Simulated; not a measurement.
Records of electronic-structure calculations.

**Work function of Na(100): what the settings cost and change**

The cell holds 7 atoms: 7 Na. Its edges and angles: a = 4.230 Å, b = 4.230 Å, c = 30.690 Å, α = 90.0°, β = 90.0°, γ = 90.0°. Vacuum lies along c.

```yaml
method: plane-wave DFT, PBE, built-in PAW
program: unnamed code
settings_of_one_run: metal Na, face 100, setting cutoff 200 eV
cost: 13 runs, 9.2 min in all on 2 threads of Arm Neoverse N1, shared host (the runs of this entry)
notes: The program’s warnings: cutoff below recommended, vacuum density over bound and xc potential rough in thin density. Against the finest mesh, 15 points along a, the coarser ones are off by +0.11 (2), +0.14 (3) and -0.00 (7) eV. The ladder’s slabs use the tabulated experimental lattice constant (two decimals; a low-temperature value for the alkali metals).
work_function_cutoff_420_ev: 2.665 eV
work_function_cutoff_600_ev: 2.665 eV
work_function_mesh_3x3: 2.807 eV
work_function_gaussian_smearing_0p05_ev: 2.623 eV
```

The run at the highest cutoff gives 2.67 eV, and the settings tried spread the value from 2.62 to 2.81 eV. Against 600 eV, a cutoff of 200 eV is off by +0.089 eV.

**Work function of Li(111): what the settings cost and change**

The cell holds 11 atoms: 11 Li. Cell: a = 4.936 Å, b = 4.936 Å, c = 28.075 Å, α = 90.0°, β = 90.0°, γ = 60.0°. Vacuum lies along c.

```xyz
11
Lattice="4.9356 0.0000 0.0000 2.4678 4.2744 0.0000 0.0000 0.0000 28.0748" Properties=species:S:1:pos:R:3
Li    4.9356    2.8496    9.0000
Li    0.0000    0.0000   10.0075
Li    2.4678    1.4248   11.0150
Li    4.9356    2.8496   12.0224
Li    0.0000    0.0000   13.0299
Li    2.4678    1.4248   14.0374
Li    4.9356    2.8496   15.0449
Li    0.0000    0.0000   16.0523
Li    2.4678    1.4248   17.0598
Li    4.9356    2.8496   18.0673
Li    0.0000    0.0000   19.0748
```

```yaml
method: plane-wave DFT, PBE, built-in PAW
program: unnamed code
settings_of_one_run: metal Li, face 111, setting cutoff 200 eV
cost: 13 runs, 6.2 min in all on 2 threads of Arm Neoverse N1, shared host (the runs of this entry)
notes: The program’s warnings: cutoff below recommended and xc potential rough in thin density. Against the finest mesh, 15 points along a, the coarser ones are off by -0.03 (2), +0.13 (3) and +0.01 (7) eV. The ladder’s slabs use the tabulated experimental lattice constant (two decimals; a low-temperature value for the alkali metals).
work_function_cutoff_420_ev: 2.887 eV
work_function_cutoff_600_ev: 2.887 eV
work_function_fermi_dirac_smearing_0p3_ev: 3.057 eV
work_function_cold_smearing_0p1_ev: 2.818 eV
```

The run at the highest cutoff gives 2.89 eV, and the settings tried spread the value from 2.82 to 3.06 eV. Against 600 eV, a cutoff of 200 eV is off by +0.013 eV.

[Logs are printed without paths, hosts, clocks, repeated set-up lines and the standing remarks that a program may print on its own settings, such as how far it seeks lower states.]

[Hosts, paths, dates, database ids (printed as entryN), source tags and the programs' standing remarks are cut or masked in the printed files.]

[Maps of the electrostatic potential energy from the program leave out the sawtooth potential of an applied field or a dipole correction, so their vacuum need not be flat; planar profiles and work functions include it.]
